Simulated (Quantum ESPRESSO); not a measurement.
# The valence band of AuCu3 as photoemission sees it, part 5 of 11

Aim: the valence spectrum of AuCu3 from He I to hard X-rays, and which orbitals make each feature. Spin–orbit coupling is left out of the bands throughout.

Quantum ESPRESSO 7.5; DFT, LDA, plane waves, ultrasoft GBRV pseudopotentials, scalar-relativistic (the session's first sound run).

So far. Step 4 (Projected DOS and spectra): At the Fermi level the DOS is 1.06 states/eV a cell, and on the broadened curves Cu 3d holds 38 % of the total there. Step 5 (The base run: bands): Of the bands kept, 3 cross the Fermi level on this path.

## (6) With PBEsol: self-consistent run

This step: DFT, PBEsol, plane waves, ultrasoft GBRV pseudopotentials, scalar-relativistic (Quantum ESPRESSO 7.5).

The run is repeated with PBEsol on the same cell, to see how much the levels hang on the functional.

The input, scf.in:

```
&control
  calculation = 'scf'
  prefix = 'pes'
  outdir = './tmp'
  pseudo_dir = './pp'
  tprnfor = .true.
  tstress = .true.
/
&system
  ibrav = 0
  nat = 4
  ntyp = 2
  ecutwfc = 40.0
  ecutrho = 200.0
  occupations = 'smearing'
  nbnd = 46
  smearing = 'fd'
  degauss = 0.00367
/
&electrons
  conv_thr = 2.4e-08
  mixing_beta = 0.5
  electron_maxstep = 120
/
ATOMIC_SPECIES
Au 196.9666 au_pbesol_v1.uspp.F.UPF
Cu 63.5460 cu_pbesol_v1.2.uspp.F.UPF
CELL_PARAMETERS angstrom
 3.740000000 0.000000000 0.000000000
 0.000000000 3.740000000 0.000000000
 0.000000000 0.000000000 3.740000000
ATOMIC_POSITIONS crystal
Au 0.000000000 0.000000000 0.000000000
Cu 0.500000000 0.500000000 0.000000000
Cu 0.500000000 0.000000000 0.500000000
Cu 0.000000000 0.500000000 0.500000000
K_POINTS automatic
10 10 10 0 0 0
```

The run is started by

```bash
$ OMP_NUM_THREADS=1 mpirun -n 4 pw.x -nk 4 -in scf.in > scf.out
```

The log of the run:

```text
[banner, memory and clock lines left out]
Program PWSCF v.7.5 starts

          URL

     Message from routine setup:
     using ibrav=0 with symmetry is DISCOURAGED, use correct ibrav instead

     G-vector sticks info

     bravais-lattice index     =            0
     lattice parameter (alat)  =       7.0676  a.u.
     unit-cell volume          =     353.0298 (a.u.)^3
     number of atoms/cell      =            4
     number of atomic types    =            2
     number of electrons       =        68.00
     number of Kohn-Sham states=           46
     kinetic-energy cutoff     =      40.0000  Ry
     charge density cutoff     =     200.0000  Ry
     scf convergence threshold =      2.4E-08
     mixing beta               =       0.5000
     number of iterations used =            8  plain     mixing
     Exchange-correlation= SLA  PW   PSX  PSC
                           (   1   4  10   8   0   0   0)

     celldm(1)=   7.067576  celldm(2)=   0.000000  celldm(3)=   0.000000
     celldm(4)=   0.000000  celldm(5)=   0.000000  celldm(6)=   0.000000

     crystal axes: (cart. coord. in units of alat)
               a(1) = (   1.000000   0.000000   0.000000 )
               a(2) = (   0.000000   1.000000   0.000000 )
               a(3) = (   0.000000   0.000000   1.000000 )

     reciprocal axes: (cart. coord. in units 2 pi/alat)
               b(1) = (  1.000000  0.000000  0.000000 )
               b(2) = (  0.000000  1.000000  0.000000 )
               b(3) = (  0.000000  0.000000  1.000000 )

     PseudoPot. # 1 for Au read from file:
     ./pp/au_pbesol_v1.uspp.F.UPF
     Pseudo is Ultrasoft + core correction, Zval = 11.0
     Generated by new atomic code, or converted to UPF format
     Using radial grid of  985 points,  7 beta functions with:
                l(1) =   0
                l(2) =   0
                l(3) =   1
                l(4) =   1
                l(5) =   2
                l(6) =   2
                l(7) =   3
     Q(r) pseudized with  6 coefficients,  rinner =    1.900   1.900   1.900
                                                       1.900   1.900   1.900
                                                       1.900

     PseudoPot. # 2 for Cu read from file:
     ./pp/cu_pbesol_v1.2.uspp.F.UPF
     Pseudo is Ultrasoft + core correction, Zval = 19.0
     Generated by new atomic code, or converted to UPF format
     Using radial grid of  867 points,  6 beta functions with:
                l(1) =   0
                l(2) =   0
                l(3) =   1
                l(4) =   1
                l(5) =   2
                l(6) =   2
     Q(r) pseudized with  8 coefficients,  rinner =    1.150   1.150   1.150
                                                       1.150   1.150

     atomic species   valence    mass     pseudopotential
     Au               11.00   196.96660     Au( 1.00)
     Cu               19.00    63.54600     Cu( 1.00)

     48 Sym. Ops., with inversion, found

   Cartesian axes

     site n.     atom                  positions (alat units)
         1        Au     tau(   1) = (   0.0000000   0.0000000   0.0000000  )
         2        Cu     tau(   2) = (   0.5000000   0.5000000   0.0000000  )
         3        Cu     tau(   3) = (   0.5000000   0.0000000   0.5000000  )
         4        Cu     tau(   4) = (   0.0000000   0.5000000   0.5000000  )

     number of k points=    56  Fermi-Dirac smearing, width (Ry)=  0.0037
                       cart. coord. in units 2pi/alat
        k(    1) = (   0.0000000   0.0000000   0.0000000), wk =   0.0020000
        k(    2) = (   0.0000000   0.0000000   0.1000000), wk =   0.0120000
        k(    3) = (   0.0000000   0.0000000   0.2000000), wk =   0.0120000
        k(    4) = (   0.0000000   0.0000000   0.3000000), wk =   0.0120000
        k(    5) = (   0.0000000   0.0000000   0.4000000), wk =   0.0120000
        k(    6) = (   0.0000000   0.0000000  -0.5000000), wk =   0.0060000
        k(    7) = (   0.0000000   0.1000000   0.1000000), wk =   0.0240000
        k(    8) = (   0.0000000   0.1000000   0.2000000), wk =   0.0480000
        k(    9) = (   0.0000000   0.1000000   0.3000000), wk =   0.0480000
        k(   10) = (   0.0000000   0.1000000   0.4000000), wk =   0.0480000
        k(   11) = (   0.0000000   0.1000000  -0.5000000), wk =   0.0240000
        k(   12) = (   0.0000000   0.2000000   0.2000000), wk =   0.0240000
        k(   13) = (   0.0000000   0.2000000   0.3000000), wk =   0.0480000
        k(   14) = (   0.0000000   0.2000000   0.4000000), wk =   0.0480000
        k(   15) = (   0.0000000   0.2000000  -0.5000000), wk =   0.0240000
        k(   16) = (   0.0000000   0.3000000   0.3000000), wk =   0.0240000
[...]
k(   49) = (   0.3000000   0.3000000  -0.5000000), wk =   0.0240000
        k(   50) = (   0.3000000   0.4000000   0.4000000), wk =   0.0480000
        k(   51) = (   0.3000000   0.4000000  -0.5000000), wk =   0.0480000
        k(   52) = (   0.3000000  -0.5000000  -0.5000000), wk =   0.0120000
        k(   53) = (   0.4000000   0.4000000   0.4000000), wk =   0.0160000
        k(   54) = (   0.4000000   0.4000000  -0.5000000), wk =   0.0240000
        k(   55) = (   0.4000000  -0.5000000  -0.5000000), wk =   0.0120000
        k(   56) = (  -0.5000000  -0.5000000  -0.5000000), wk =   0.0020000

     Dense  grid:    16879 G-vectors     FFT dimensions: (  32,  32,  32)

     Smooth grid:    12053 G-vectors     FFT dimensions: (  30,  30,  30)

     Check: negative core charge=   -0.000010

     Initial potential from superposition of free atoms

     starting charge      64.9999, renormalised to      68.0000
     Starting wfcs are   48 randomized atomic wfcs

     per-process dynamical memory:    38.5 Mb

     Self-consistent Calculation

     iteration #  1     ecut=    40.00 Ry     beta= 0.50
     Davidson diagonalization with overlap
     ethr =  1.00E-02,  avg # of iterations =  4.8

     total energy              =   -1321.32234094 Ry
     estimated scf accuracy    <       8.39600266 Ry

     iteration #  2     ecut=    40.00 Ry     beta= 0.50
     Davidson diagonalization with overlap
     ethr =  1.00E-02,  avg # of iterations =  3.1

     total energy              =   -1324.07486508 Ry
     estimated scf accuracy    <       9.92069941 Ry

     iteration #  3     ecut=    40.00 Ry     beta= 0.50
     Davidson diagonalization with overlap
     ethr =  1.00E-02,  avg # of iterations =  2.0

     total energy              =   -1325.24237607 Ry
     estimated scf accuracy    <       0.30333618 Ry

     iteration #  4     ecut=    40.00 Ry     beta= 0.50
[...]
26.8812  26.8812  28.8005  28.8005  28.8005  33.9190

          k = 0.0000 0.0000 0.1000 (  1491 PWs)   bands (ev):

   -96.1660 -96.1578 -96.1576 -53.7362 -53.7362 -53.7357 -53.7106 -53.7106
   -53.7105 -53.6871 -53.6864 -53.6864   6.2580   9.4940   9.5064  10.3174
    10.3218  10.3218  11.3434  12.7566  12.8135  12.8135  13.6192  13.6762
    14.2294  14.2298  14.2298  14.2560  14.2814  14.4247  14.4282  14.4282
    14.5579  16.4073  17.4724  17.4724  22.2660  23.4142  24.0716  26.6837
    26.7927  26.7927  28.1520  28.5719  28.5719  33.7227

          k = 0.0000 0.0000 0.2000 (  1486 PWs)   bands (ev):

   -96.1655 -96.1583 -96.1576 -53.7343 -53.7343 -53.7324 -53.7111 -53.7111
   -53.7105 -53.6906 -53.6878 -53.6878   6.6140   9.6200   9.6533  10.3860
    10.4059  10.4059  11.4232  12.6665  12.8770  12.8770  13.4893  13.7183
    13.7210  13.7210  14.1044  14.1064  14.2302  14.2574  14.2574  14.4249
    14.5575  15.0751  18.3549  18.3549  22.5599  23.2898  25.7492  26.1104
    26.1104  26.2604  26.9606  28.6780  28.6780  33.3466

          k = 0.0000 0.0000 0.3000 (  1506 PWs)   bands (ev):

   -96.1647 -96.1591 -96.1576 -53.7316 -53.7316 -53.7273 -53.7120 -53.7120
[...]
25.4711  25.8676  28.3049  29.4733  29.4733  33.0076

          k = 0.0000 0.0000 0.4000 (  1502 PWs)   bands (ev):

[...]
24.4593  25.6225  30.6681  30.6681  30.7460  32.7863

          k = 0.0000 0.0000-0.5000 (  1510 PWs)   bands (ev):

[...]
23.7311  25.5422  32.0441  32.1884  32.1884  32.2980

          k = 0.0000 0.1000 0.1000 (  1490 PWs)   bands (ev):

[...]
26.8173  26.9413  27.8232  28.2159  28.7901  34.1533

          k = 0.0000 0.1000 0.2000 (  1492 PWs)   bands (ev):

[...]
26.2817  26.5686  27.8208  28.1339  28.6200  33.6204

          k = 0.0000 0.1000 0.3000 (  1500 PWs)   bands (ev):

[...]
25.8619  27.1201  28.4754  28.8560  28.9827  33.0212

          k = 0.0000 0.1000 0.4000 (  1507 PWs)   bands (ev):

[...]
25.3520  26.5353  29.8932  29.9858  30.8275  32.2659

          k = 0.0000 0.1000-0.5000 (  1494 PWs)   bands (ev):

[...]
25.0842  26.2503  30.7525  31.1133  31.2471  31.5209

          k = 0.0000 0.2000 0.2000 (  1508 PWs)   bands (ev):

[...]
26.6616  26.6712  27.0628  27.6410  29.5535  33.1797

          k = 0.0000 0.2000 0.3000 (  1515 PWs)   bands (ev):

[...]
26.5726  27.5657  27.6113  28.6062  29.6885  32.1987

          k = 0.0000 0.2000 0.4000 (  1522 PWs)   bands (ev):

[...]
26.9135  28.2624  28.5518  29.0578  30.8534  31.0924

          k = 0.0000 0.2000-0.5000 (  1506 PWs)   bands (ev):

[...]
27.2378  28.0358  29.2552  29.7140  30.0652  30.3480

          k = 0.0000 0.3000 0.3000 (  1516 PWs)   bands (ev):

[...]
26.4859  26.7497  28.5954  29.1692  30.7488  31.2778

          k = 0.0000 0.3000 0.4000 (  1517 PWs)   bands (ev):

[...]
k = 0.0000 0.3000-0.5000 (  1518 PWs)   bands (ev):

[...]
k = 0.0000 0.4000 0.4000 (  1516 PWs)   bands (ev):

[...]
k = 0.0000 0.4000-0.5000 (  1520 PWs)   bands (ev):

[...]
k = 0.0000-0.5000-0.5000 (  1516 PWs)   bands (ev):

[...]
k = 0.1000 0.1000 0.1000 (  1488 PWs)   bands (ev):

[...]
k = 0.1000 0.1000-0.5000 (  1492 PWs)   bands (ev):

[...]
k = 0.1000 0.2000-0.5000 (  1506 PWs)   bands (ev):

[...]
k = 0.1000 0.3000-0.5000 (  1508 PWs)   bands (ev):

[...]
k = 0.1000 0.4000-0.5000 (  1514 PWs)   bands (ev):

[...]
k = 0.1000-0.5000-0.5000 (  1520 PWs)   bands (ev):

[...]
k = 0.2000 0.2000 0.4000 (  1511 PWs)   bands (ev):

[...]
k = 0.2000 0.2000-0.5000 (  1508 PWs)   bands (ev):

[...]
k = 0.2000 0.3000 0.3000 (  1505 PWs)   bands (ev):

[...]
k = 0.2000 0.3000 0.4000 (  1509 PWs)   bands (ev):

[...]
k = 0.2000 0.3000-0.5000 (  1514 PWs)   bands (ev):

[...]
k = 0.2000 0.4000 0.4000 (  1504 PWs)   bands (ev):

[...]
k = 0.2000 0.4000-0.5000 (  1514 PWs)   bands (ev):

[...]
k = 0.2000-0.5000-0.5000 (  1516 PWs)   bands (ev):

[...]
k = 0.3000 0.3000 0.3000 (  1493 PWs)   bands (ev):

[...]
k = 0.3000 0.3000 0.4000 (  1511 PWs)   bands (ev):

[...]
k = 0.3000 0.3000-0.5000 (  1514 PWs)   bands (ev):

[...]
k = 0.3000 0.4000 0.4000 (  1503 PWs)   bands (ev):

[...]
k = 0.3000 0.4000-0.5000 (  1510 PWs)   bands (ev):

[...]
k = 0.3000-0.5000-0.5000 (  1512 PWs)   bands (ev):

[...]
31.7446  31.7446  32.0433  33.6451  34.3672  34.3673

          k = 0.4000 0.4000 0.4000 (  1511 PWs)   bands (ev):

[...]
32.4752  32.4752  33.0059  33.6465  34.4338  34.4339

          k = 0.4000 0.4000-0.5000 (  1520 PWs)   bands (ev):

[...]
32.9339  33.1027  33.2611  34.2594  34.3299  34.4390

          k = 0.4000-0.5000-0.5000 (  1512 PWs)   bands (ev):

[...]
11.3562  11.4823  12.6981  12.7267  12.7267  12.9944  12.9944  13.0331
    13.8439  13.8855  13.8945  13.8945  14.2575  14.2600  14.2876  14.2876
    15.0179  15.0179  15.1214  15.1928  18.8971  20.2735  20.3688  20.3688
    33.5029  33.5029  34.2069  34.2190  34.3620  34.3621

          k =-0.5000-0.5000-0.5000 (  1472 PWs)   bands (ev):

   -96.1604 -96.1604 -96.1604 -53.7475 -53.7348 -53.7348 -53.7348 -53.6931
   -53.6931 -53.6931 -53.6853 -53.6853   9.3887   9.3887   9.3887  10.5371
    11.4497  11.4497  12.7171  12.7171  12.7171  13.0053  13.0053  13.0053
    14.2912  14.2912  14.2912  14.3080  14.3080  14.3445  14.3445  14.3445
    14.7436  14.7689  14.7689  14.7689  18.4435  20.0575  20.0575  20.0575
    34.1807  34.1807  34.5670  34.5670  34.5670  34.8489

     the Fermi energy is    15.8912 ev

!    total energy              =   -1325.29443946 Ry
     estimated scf accuracy    <          8.9E-09 Ry
     smearing contrib. (-TS)   =      -0.00088479 Ry
     internal energy E=F+TS    =   -1325.29355468 Ry

     The total energy is F=E-TS. E is the sum of the following terms:
     one-electron contribution =    -861.35316698 Ry
     hartree contribution      =     478.48144819 Ry
     xc contribution           =    -177.19058430 Ry
     ewald contribution        =    -765.23125158 Ry

     convergence has been achieved in  11 iterations

     Forces acting on atoms (cartesian axes, Ry/au):

     atom    1 type  1   force =     0.00000000    0.00000000    0.00000000
     atom    2 type  2   force =     0.00000000    0.00000000    0.00000000
     atom    3 type  2   force =     0.00000000    0.00000000    0.00000000
     atom    4 type  2   force =     0.00000000    0.00000000    0.00000000

     Total force =     0.000000     Total SCF correction =     0.000000

     Computing stress (Cartesian axis) and pressure

          total   stress  (Ry/bohr**3)                   (kbar)     P=      -33.35
  -0.00022674   0.00000000   0.00000000          -33.35        0.00        0.00
   0.00000000  -0.00022674   0.00000000            0.00      -33.35        0.00
   0.00000000   0.00000000  -0.00022674            0.00        0.00      -33.35

     XML data file, charge density, pseudopotentials, collected wavefunctions

                                        0.00s GPU  (     679 calls)
```

It took 17 s on 4 MPI ranks of Intel Xeon at 2.60GHz (Ice Lake), shared host.

Numbers from this step:

```
free energy  : -18031.5494 eV
Fermi energy : 15.89 eV
pressure     : -3.335 GPa
```

The run ends at a pressure of -3.33 GPa.

(Continued in part 6 of 11.)

[Logs are printed without paths, hosts, clocks, repeated set-up lines and the standing remarks that a program may print on its own settings, such as how far it seeks lower states.]

[Hosts, paths, dates, database ids (printed as entryN), source tags and the programs' standing remarks are cut or masked in the printed files.]

[Maps of the electrostatic potential energy from the unnamed code leave out the sawtooth potential of an applied field or a dipole correction, so their vacuum need not be flat; work functions include it.]

[Peak lists hold at most the 14 tallest peaks of each spectrum; further lines can be left out.]
